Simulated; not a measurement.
# Surface bands of Mo(100), 15 layers

Which states of Mo(100), 15 layers live at the surface?

Program: an electronic-structure code. Level of theory: plane-wave DFT, PBE, built-in PAW, in the first sound run; inputs show where later runs differ. Results are calculated unless marked as measured.

**1. The starting structure**

The cell holds 15 atoms: 15 Mo. Cell: a = 3.150 Å, b = 3.150 Å, c = 40.050 Å, α = 90.0°, β = 90.0°, γ = 90.0°. Vacuum lies along c.

**2. Relaxation**

The structure is relaxed first, because levels and dipoles at a surface follow the positions of the outer atoms.

input.yaml reads:

```yaml
crystal:
  lattice:
    - [3.15, 0.0, 0.0]
    - [0.0, 3.15, 0.0]
    - [0.0, 0.0, 40.05]
  atoms:
    - { symbol: Mo, position: [0.0, 0.0, 0.2247191011] }
    - { symbol: Mo, position: [0.5, 0.5, 0.2640449438] }
    - { symbol: Mo, position: [0.0, 0.0, 0.3033707865] }
    - { symbol: Mo, position: [0.5, 0.5, 0.3426966292] }
    - { symbol: Mo, position: [0.0, 0.0, 0.3820224719] }
    - { symbol: Mo, position: [0.5, 0.5, 0.4213483146] }
    - { symbol: Mo, position: [0.0, 0.0, 0.4606741573] }
    - { symbol: Mo, position: [0.5, 0.5, 0.5] }
    - { symbol: Mo, position: [0.0, 0.0, 0.5393258427] }
    - { symbol: Mo, position: [0.5, 0.5, 0.5786516854] }
    - { symbol: Mo, position: [0.0, 0.0, 0.6179775281] }
    - { symbol: Mo, position: [0.5, 0.5, 0.6573033708] }
    - { symbol: Mo, position: [0.0, 0.0, 0.6966292135] }
    - { symbol: Mo, position: [0.5, 0.5, 0.7359550562] }
    - { symbol: Mo, position: [0.0, 0.0, 0.7752808989] }
kpoints:
  mp_grid: { grid: [12, 12, 1] }
hamiltonian:
  xc: pbe
scf:
  occupations: { method: fermi_dirac, width: 0.1 }
  convergence: { dr2_threshold: 1.0e-08 }
efield:
  axis: 3
  dipole_correction: true
  ramp_position: 0.97
  ramp_width: 0.06
relax:
  f_tol: 0.01
  max_steps: 60
  constraints: [{ sites: [3, 4, 5, 6, 7, 8, 9, 10, 11] }]
output:
  write_potential: true
  write_density: true
  volumetric_format: npy
```

Command:

```sh
dft run input.yaml --threads 4 --pin off --max-ram 12288MiB --backend cpu --events-out ev --progress --plain --runs-dir out
```

Numbers of over 12 decimals in the logs are rounded to 6 here.

What it wrote:

```text
Engine: dft, aarch64-unknown-linux-gnu
Pseudopotentials: kind: paw
Pseudopotential: Mo, paw, valence charge 14, recommended cutoff 420 eV (normal), Mo.paw
Functional definition: PBE
  parameter kappa = 0.804
  parameter beta = 0.066725
  exchange = pbe_x(kappa = kappa, mu = beta*pi^2/3)
  correlation = pbe_c(beta = beta)
Crystal: 15 atoms, lattice volume = 397.396 Å³
Basis set: ecut = 420 eV, 7805 PW (Γ), exchange–correlation on 48×48×540 points (8 copies of the dense FFT grid, shifted against one another)
Bands: 126, of which v1, the nominal top of the filled ones, is band 105 counted from 1 (104 counted from 0)
Symmetry: 8 space group operations
k-points: 28 of 144
Non-local potential: Mo, projectors of the file, l = 0: 3, l = 1: 2, l = 2: 2, l = 3: 1
PAW form: soft (Blöchl's): semilocal exchange-correlation on the pseudo side does not see the compensation charge
PAW one-centre angular grid: Mo, 590 points (default); XC on 64 Gauss nodes
Initial density: superposition of atomic densities (neutral atoms: chi_scale 0, normalization atom), corrected by the library's trained network
Initial wavefunctions: pseudopotential atomic-orbital guess
Functional: x = pbe(κ = 0.804, μ = 0.219515), c = pbe(β = 0.066725)
SCF iter   1: F=—  HF=-74336.278879 eV  |F-HF|=—  |Δ(HF+E_count)|=         —  Δρ=7.49e-3  dr2=3.63e0  ethr=1.77e-3  p=0.000 e·Å  D=8.15e-14 V/Å  ΔV_dip=-0.00 eV  dr2_dipole=6.38e-7  V_vac-E_F(+/−)=3.99/3.99 eV  ⟨swp⟩=8.2  Hψ=16266  notcnv=0
efield: sawtooth ramp at fractional position 0.9700 (set: `efield.ramp_position`, or a place that a band, a saddle search or an elastic batch's reference lends), width 0.0600; the density the first Hamiltonian is built on has a dipole p = 0.000 e·Å; the dipole correction subtracts the counter field D = 8.15e-14 V/Å, which shifts the + side's vacuum level by -0.00 eV against the − side's; the planar-averaged density in the ramp window peaks in size at 1.3e-5 e/Å³
preconditioner: auto → LDOS  [metal: Δε(μ)=0.020 eV  Ē_g=3.987 eV  σ=0.100 eV  W_gap=0.05  n_scr=106 (ndim 8)  ℏωp=17.7 eV  f_vac=0.369  D(μ)=10.89/eV (n_scr^D=80)  β→1.0]
SCF iter   2: F=—  HF=-74336.236326 eV  |F-HF|=—  |Δ(HF+E_count)|=   4.26e-2  Δρ=3.38e-3  dr2=1.06e-1  ethr=1.73e-3  p=0.000 e·Å  D=6.48e-8 V/Å  ΔV_dip=-0.00 eV  dr2_dipole=1.04e-6  V_vac-E_F(+/−)=3.93/3.93 eV  ⟨swp⟩=1.6  Hψ=4153  notcnv=0
SCF iter   3: F=—  HF=-74336.232557 eV  |F-HF|=—  |Δ(HF+E_count)|=   3.77e-3  Δρ=2.03e-3  dr2=3.56e-2  ethr=5.05e-5  p=0.000 e·Å  D=2.63e-7 V/Å  ΔV_dip=-0.00 eV  dr2_dipole=2.57e-8  V_vac-E_F(+/−)=3.94/3.94 eV  ⟨swp⟩=2.4  Hψ=4917  notcnv=0
SCF iter   4: F=—  HF=-74336.229344 eV  |F-HF|=—  |Δ(HF+E_count)|=   3.21e-3  Δρ=3.39e-4  dr2=2.03e-3  ethr=1.69e-5  p=0.000 e·Å  D=7.31e-8 V/Å  ΔV_dip=-0.00 eV  dr2_dipole=1.96e-8  V_vac-E_F(+/−)=3.93/3.93 eV  ⟨swp⟩=2.2  Hψ=4613  notcnv=0
SCF iter   5: F=—  HF=-74336.229326 eV  |F-HF|=—  |Δ(HF+E_count)|=   1.83e-5  Δρ=9.96e-5  dr2=1.01e-4  ethr=9.65e-7  p=0.000 e·Å  D=2.84e-8 V/Å  ΔV_dip=-0.00 eV  dr2_dipole=2.98e-9  V_vac-E_F(+/−)=3.93/3.93 eV  ⟨swp⟩=2.5  Hψ=4946  notcnv=0
SCF iter   6: F=—  HF=-74336.229350 eV  |F-HF|=—  |Δ(HF+E_count)|=   2.47e-5  Δρ=3.87e-5  dr2=1.03e-5  ethr=4.80e-8  p=0.000 e·Å  D=2.85e-8 V/Å  ΔV_dip=-0.00 eV  dr2_dipole=6.39e-12  V_vac-E_F(+/−)=3.93/3.93 eV  ⟨swp⟩=2.2  Hψ=4664  notcnv=0
SCF iter   7: F=—  HF=-74336.229620 eV  |F-HF|=—  |Δ(HF+E_count)|=   2.69e-4  Δρ=1.13e-5  dr2=1.10e-6  ethr=4.90e-9  p=0.000 e·Å  D=3.62e-8 V/Å  ΔV_dip=-0.00 eV  dr2_dipole=9.84e-12  V_vac-E_F(+/−)=3.93/3.93 eV  ⟨swp⟩=2.6  Hψ=5241  notcnv=0
SCF iter   8: F=—  HF=-74336.229620 eV  |F-HF|=—  |Δ(HF+E_count)|=   3.16e-7  Δρ=4.06e-6  dr2=1.99e-7  ethr=5.26e-10  p=0.000 e·Å  D=2.64e-8 V/Å  ΔV_dip=-0.00 eV  dr2_dipole=4.79e-12  V_vac-E_F(+/−)=3.93/3.93 eV  ⟨swp⟩=2.9  Hψ=6302  notcnv=0
SCF iter   9: F=—  HF=-74336.229620 eV  |F-HF|=—  |Δ(HF+E_count)|=   9.71e-8  Δρ=1.49e-6  dr2=2.60e-8  ethr=9.46e-11  p=0.000 e·Å  D=1.48e-8 V/Å  ΔV_dip=-0.00 eV  dr2_dipole=6.00e-14  V_vac-E_F(+/−)=3.93/3.93 eV  ⟨swp⟩=2.9  Hψ=5751  notcnv=0
SCF iter  10: F=-74336.229620 eV  HF=-74336.229620 eV  |F-HF|=4.37e-9  |Δ(HF+E_count)|=   8.57e-9  Δρ=6.88e-7  dr2=7.47e-9  ethr=4.76e-12  p=0.000 e·Å  D=5.96e-9 V/Å  ΔV_dip=-0.00 eV  dr2_dipole=1.21e-11  V_vac-E_F(+/−)=3.93/3.93 eV  ⟨swp⟩=10.3  Hψ=24440  notcnv=0
SCF 1 converged in 10 iterations: F = -74336.229620 eV  dr2 = 7.47e-9
  greatest PAW one-centre occupation: 0.998 electrons in one spin orbital (limit 2), on the Mo atom at site 0 (counted from 0), in its partial waves of l = 0
relax step   1: F+E_penalty+E_count = -74336.22962005 eV  Δ(F+E_penalty+E_count) = +0.000e0 eV  max|allowed force component| = 1.375e0 eV/Å  Δτ_max = 0.0000 Å  (10 SCF iters, accepted)
Initial density: handed on by an earlier stage of this run
Initial wavefunctions: those handed on with the density
iter 1 solved again at ethr=1.50e-3 eV; its pass at ethr=3.10e-3 eV (dr2=3.16e0 eV) is discarded
SCF iter   1: F=—  HF=-74336.400515 eV  |F-HF|=—  |Δ(HF+E_count)|=         —  Δρ=1.32e-2  dr2=4.05e0  ethr=1.50e-3  p=0.000 e·Å  D=5.96e-9 V/Å  ΔV_dip=-0.00 eV  dr2_dipole=7.35e-12  V_vac-E_F(+/−)=4.00/4.00 eV  ⟨swp⟩=1.1  Hψ=12305  notcnv=0
efield: sawtooth ramp at fractional position 0.9700 (set: `efield.ramp_position`, or a place that a band, a saddle search or an elastic batch's reference lends), width 0.0600; the density the first Hamiltonian is built on has a dipole p = 0.000 e·Å; the dipole correction subtracts the counter field D = 5.96e-9 V/Å, which shifts the + side's vacuum level by -0.00 eV against the − side's; the planar-averaged density in the ramp window peaks in size at 3.7e-6 e/Å³
preconditioner: auto → LDOS  [metal: Δε(μ)=0.009 eV  Ē_g=4.091 eV  σ=0.100 eV  W_gap=0.02  n_scr=106 (ndim 8)  ℏωp=17.7 eV  f_vac=0.378  D(μ)=11.31/eV (n_scr^D=80)  β→1.0]
SCF iter   2: F=—  HF=-74336.353775 eV  |F-HF|=—  |Δ(HF+E_count)|=   4.67e-2  Δρ=7.48e-3  dr2=5.56e-1  ethr=1.50e-3  p=-0.000 e·Å  D=-4.88e-7 V/Å  ΔV_dip=0.00 eV  dr2_dipole=8.66e-10  V_vac-E_F(+/−)=3.92/3.92 eV  ⟨swp⟩=3.0  Hψ=6263  notcnv=0
SCF iter   3: F=—  HF=-74336.311852 eV  |F-HF|=—  |Δ(HF+E_count)|=   4.19e-2  Δρ=4.25e-3  dr2=1.86e-1  ethr=2.65e-4  p=-0.000 e·Å  D=-5.36e-7 V/Å  ΔV_dip=0.00 eV  dr2_dipole=1.94e-9  V_vac-E_F(+/−)=3.95/3.95 eV  ⟨swp⟩=2.6  Hψ=6427  notcnv=0
SCF iter   4: F=—  HF=-74336.294082 eV  |F-HF|=—  |Δ(HF+E_count)|=   1.78e-2  Δρ=7.52e-4  dr2=6.22e-3  ethr=8.84e-5  p=-0.000 e·Å  D=-6.50e-7 V/Å  ΔV_dip=0.00 eV  dr2_dipole=4.30e-10  V_vac-E_F(+/−)=3.94/3.94 eV  ⟨swp⟩=2.0  Hψ=4742  notcnv=0
[...]
efield: sawtooth ramp at fractional position 0.9700 (set: `efield.ramp_position`, or a place that a band, a saddle search or an elastic batch's reference lends), width 0.0600; the density the first Hamiltonian is built on has a dipole p = -0.000 e·Å; the dipole correction subtracts the counter field D = -2.29e-9 V/Å, which shifts the + side's vacuum level by +0.00 eV against the − side's; the planar-averaged density in the ramp window peaks in size at 4.4e-7 e/Å³
preconditioner: auto → LDOS  [metal: Δε(μ)=0.007 eV  Ē_g=4.051 eV  σ=0.100 eV  W_gap=0.02  n_scr=106 (ndim 8)  ℏωp=17.7 eV  f_vac=0.376  D(μ)=11.23/eV (n_scr^D=80)  β→1.0]
SCF iter   2: F=—  HF=-74336.502446 eV  |F-HF|=—  |Δ(HF+E_count)|=   1.66e-3  Δρ=9.35e-4  dr2=1.05e-2  ethr=5.20e-5  p=-0.000 e·Å  D=-1.03e-7 V/Å  ΔV_dip=0.00 eV  dr2_dipole=2.37e-12  V_vac-E_F(+/−)=3.87/3.87 eV  ⟨swp⟩=1.1  Hψ=4067  notcnv=0
SCF iter   3: F=—  HF=-74336.501992 eV  |F-HF|=—  |Δ(HF+E_count)|=   4.54e-4  Δρ=6.83e-4  dr2=5.39e-3  ethr=5.01e-6  p=-0.000 e·Å  D=-7.08e-8 V/Å  ΔV_dip=0.00 eV  dr2_dipole=6.55e-14  V_vac-E_F(+/−)=3.87/3.87 eV  ⟨swp⟩=2.4  Hψ=4844  notcnv=0
SCF iter   4: F=—  HF=-74336.501629 eV  |F-HF|=—  |Δ(HF+E_count)|=   3.62e-4  Δρ=1.56e-4  dr2=2.48e-4  ethr=2.57e-6  p=-0.000 e·Å  D=-5.66e-8 V/Å  ΔV_dip=0.00 eV  dr2_dipole=8.23e-14  V_vac-E_F(+/−)=3.87/3.87 eV  ⟨swp⟩=2.0  Hψ=4386  notcnv=0
SCF iter   5: F=—  HF=-74336.501591 eV  |F-HF|=—  |Δ(HF+E_count)|=   3.83e-5  Δρ=7.56e-5  dr2=6.21e-5  ethr=1.18e-7  p=-0.000 e·Å  D=-5.77e-8 V/Å  ΔV_dip=0.00 eV  dr2_dipole=5.55e-12  V_vac-E_F(+/−)=3.87/3.87 eV  ⟨swp⟩=2.0  Hψ=4968  notcnv=0
SCF iter   6: F=—  HF=-74336.501621 eV  |F-HF|=—  |Δ(HF+E_count)|=   3.02e-5  Δρ=1.62e-5  dr2=3.15e-6  ethr=2.96e-8  p=-0.000 e·Å  D=-3.00e-8 V/Å  ΔV_dip=0.00 eV  dr2_dipole=1.07e-11  V_vac-E_F(+/−)=3.88/3.88 eV  ⟨swp⟩=2.0  Hψ=4697  notcnv=0
SCF iter   7: F=—  HF=-74336.501893 eV  |F-HF|=—  |Δ(HF+E_count)|=   2.72e-4  Δρ=7.15e-6  dr2=5.42e-7  ethr=1.50e-9  p=-0.000 e·Å  D=-7.59e-9 V/Å  ΔV_dip=0.00 eV  dr2_dipole=1.76e-12  V_vac-E_F(+/−)=3.88/3.88 eV  ⟨swp⟩=2.8  Hψ=6313  notcnv=0
SCF iter   8: F=—  HF=-74336.501893 eV  |F-HF|=—  |Δ(HF+E_count)|=   1.07e-8  Δρ=2.85e-6  dr2=1.26e-7  ethr=2.58e-10  p=-0.000 e·Å  D=-2.96e-9 V/Å  ΔV_dip=0.00 eV  dr2_dipole=1.82e-13  V_vac-E_F(+/−)=3.88/3.88 eV  ⟨swp⟩=2.1  Hψ=4697  notcnv=0
SCF iter   9: F=—  HF=-74336.501893 eV  |F-HF|=—  |Δ(HF+E_count)|=   3.46e-9  Δρ=1.31e-6  dr2=1.86e-8  ethr=5.98e-11  p=-0.000 e·Å  D=-8.48e-10 V/Å  ΔV_dip=0.00 eV  dr2_dipole=8.09e-12  V_vac-E_F(+/−)=3.88/3.88 eV  ⟨swp⟩=2.2  Hψ=4614  notcnv=0
SCF iter  10: F=-74336.501893 eV  HF=-74336.501893 eV  |F-HF|=1.03e-9  |Δ(HF+E_count)|=   6.37e-9  Δρ=3.56e-7  dr2=1.01e-9  ethr=4.76e-12  p=0.000 e·Å  D=1.69e-10 V/Å  ΔV_dip=-0.00 eV  dr2_dipole=7.50e-14  V_vac-E_F(+/−)=3.88/3.88 eV  ⟨swp⟩=9.8  Hψ=22534  notcnv=0
SCF 5 converged in 10 iterations: F = -74336.501893 eV  dr2 = 1.01e-9
  greatest PAW one-centre occupation: 0.998 electrons in one spin orbital (limit 2), on the Mo atom at site 14 (counted from 0), in its partial waves of l = 0
relax step   5: F+E_penalty+E_count = -74336.50189327 eV  Δ(F+E_penalty+E_count) = -1.816e-3 eV  max|allowed force component| = 3.950e-3 eV/Å  Δτ_max = 0.0173 Å  (10 SCF iters, accepted)
NSCF: frozen V_eff on 28 k-points
the search or the solves at the SCF's close seem to have found levels that the self-consistency loop had missed (the run counts 4). By its estimate they hold 4.43e-10 electrons. The energies and the density leave them out; if the run goes on with those levels, later outputs use occupations computed again with them
WARN: The output density's exchange-correlation potential varies sharply where the density is thin. Do not read a vacuum level from v_tot or v_xc, or from such a field of the output density. On a cell that repeats whose density bears no net charge and no dipole along the vacuum's axis use v_es (v_loc + v_h of the components); under efield.dipole_correction with no amplitude use v_es + v_field, which holds any externa [...]
SCF converged after 10 iterations
Free energy (F): -74336.501893 eV
Harris-Foulkes:  -74336.501893 eV  (|F-HF|=1.03e-9)
Internal energy: -74336.125624 eV  (E = F + TS)
E sigma→0 (E₀):  -74336.313759 eV
Entropy (-TS):   -0.376269 eV (-25.085 meV/atom)
Fermi energy:    10.875573 eV
Dipole field:    D = -0.000000 V/Å  (p = -0.000001 e·Å, saw-weighted, corrected)
Work function:   Φ+ = 3.8782 eV   Φ− = 3.8781 eV
Levels:          The Fermi level and band energies are counted from a zero that moves with the ramp; work functions are not
--- Per-component energies (eV) ---
  E_band       = -2945.873498
  E_kinetic    = 6612.484487
  E_local      = -467711.800843  (includes V_loc(G=0)·N_el)
  E_nonlocal   = 2145.246953
  E_hartree    = 230800.189259
  E_xc         = -2749.620517
  E_vxc        = -3431.391845  (∫ρ·V_xc dr)
  E_paw        = -48020.005844  (= ΣΔE_a)
  E_vpaw       = -2160.783326  (= ΣTr[D̂ρ^β])
  E_aug_tail   = 0.000629  (compensation charges beyond the density's cutoff)
  E_efield     = 0.000000  (sawtooth field / dipole correction)
  E_vefield    = -0.000000  (∫n·V_field dr)
  E_ewald      = 204587.380251
  E_smearing   = -0.376269  (= −TS)
  E_closure    = 0.000000  (closes the sum)
  Σ components = -74336.501893   (vs F -74336.501893, Δ=0.00e0)
--- Forces (eV/Å), atoms counted from 1 ---
  atom   1  Mo     0.00000000     0.00000000     0.00006847
  atom   2  Mo    -0.00000000     0.00000000     0.00395011
  atom   3  Mo    -0.00000000     0.00000000     0.00084262
  atom   4  Mo     0.00000000     0.00000000    -0.25373918
  atom   5  Mo     0.00000000     0.00000000     0.18385506
  atom   6  Mo    -0.00000000     0.00000000    -0.13871214
  atom   7  Mo     0.00000000     0.00000000     0.02134364
  atom   8  Mo     0.00000000     0.00000000     0.00000030
  atom   9  Mo     0.00000000     0.00000000    -0.02134403
  atom  10  Mo    -0.00000000     0.00000000     0.13871213
  atom  11  Mo     0.00000000     0.00000000    -0.18385528
  atom  12  Mo    -0.00000000     0.00000000     0.25373887
  atom  13  Mo    -0.00000000     0.00000000    -0.00084193
  atom  14  Mo     0.00000000     0.00000000    -0.00395016
  atom  15  Mo     0.00000000     0.00000000    -0.00006849
  max |Σ_I F_I| component: 3.11e-8 eV/Å
--- Band table (eV; the first three rows and the last of 28) ---
  k-point 0: bands = [... 101 lower, 10.2225, 10.2225, 10.3740, 10.5153, 10.5153, 10.6438, 10.7853, 10.8451, ... 17 higher]
  k-point 1: bands = [... 101 lower, 10.3133, 10.3582, 10.4759, 10.4793, 10.6556, 10.6762, 10.7106, 10.9153, ... 17 higher]
  k-point 2: bands = [... 101 lower, 10.2621, 10.2624, 10.6617, 10.7164, 11.0466, 11.0640, 11.1407, 11.1601, ... 17 higher]
  k-point 27: bands = [... 101 lower, 12.0539, 12.0539, 12.3469, 12.3473, 12.6091, 12.6131, 12.7298, 12.7397, ... 17 higher]
--- Relaxed structure (5 steps of the walk, 5 accepted, 0 SCFs on fresh bases) ---
  F+E_penalty+E_count = -74336.50189327 eV   max|allowed force component| = 3.950e-3 eV/Å
  atoms:
    - { symbol: Mo, position: [0, 0.0, 0.227958] }
    - { symbol: Mo, position: [0.5, 0.5, 0.262706] }
    - { symbol: Mo, position: [0, 0.0, 0.303525] }
    - { symbol: Mo, position: [0.5, 0.5, 0.3426966292] }
    - { symbol: Mo, position: [0.0, 0.0, 0.3820224719] }
    - { symbol: Mo, position: [0.5, 0.5, 0.421348] }
    - { symbol: Mo, position: [0.0, 0.0, 0.460674] }
    - { symbol: Mo, position: [0.5, 0.5, 0.5] }
    - { symbol: Mo, position: [0.0, 0.0, 0.5393258427] }
    - { symbol: Mo, position: [0.5, 0.5, 0.5786516854] }
    - { symbol: Mo, position: [0.0, 0.0, 0.6179775281] }
    - { symbol: Mo, position: [0.5, 0.5, 0.6573033708] }
    - { symbol: Mo, position: [0, 0.0, 0.696475] }
    - { symbol: Mo, position: [0.5, 0.5, 0.737294] }
    - { symbol: Mo, position: [0, 0.0, 0.772042] }
```

Wall time 5.1 min (4 threads of Arm Neoverse V2, shared host); peak memory 1.8 GiB; 20 min of CPU time.

Relaxation path:

```csv
step,energy less that of the first step (eV),largest force component (eV/Å)
1,0.0000,1.3752
2,-0.0635,1.4670
3,-0.2691,0.1259
4,-0.2705,0.0625
5,-0.2723,0.0040
```

The run keeps the 8 symmetry operations that it works with, so distortions that break them were not tested.

The atoms that moved most (Å):

```csv
atom,dx,dy,dz,length
Mo15,0.000,0.000,-0.130,0.130
Mo1,0.000,0.000,0.130,0.130
Mo2,0.000,0.000,-0.054,0.054
Mo14,0.000,0.000,0.054,0.054
Mo13,0.000,0.000,-0.006,0.006
Mo3,0.000,0.000,0.006,0.006
```

This step gave:

```yaml
energy_at_zero_smearing: -74336.3138 eV
work_function_upper_face: 3.878 eV
```

The relaxation took 5 steps and lowered the energy by 0.27 eV; the largest force on the free atoms ends at 0.0040 eV/Å.

The work function of the upper face is 3.88 eV.

[end of part 1 of 3]

[Logs are printed without paths, hosts, clocks, repeated set-up lines and the standing remarks that a program may print on its own settings, such as how far it seeks lower states.]

[Hosts, paths, dates, database ids (printed as entryN), source tags and the programs' standing remarks are cut or masked in the printed files.]

[Maps of the electrostatic potential energy from the program leave out the sawtooth potential of an applied field or a dipole correction, so their vacuum need not be flat; planar profiles and work functions include it.]
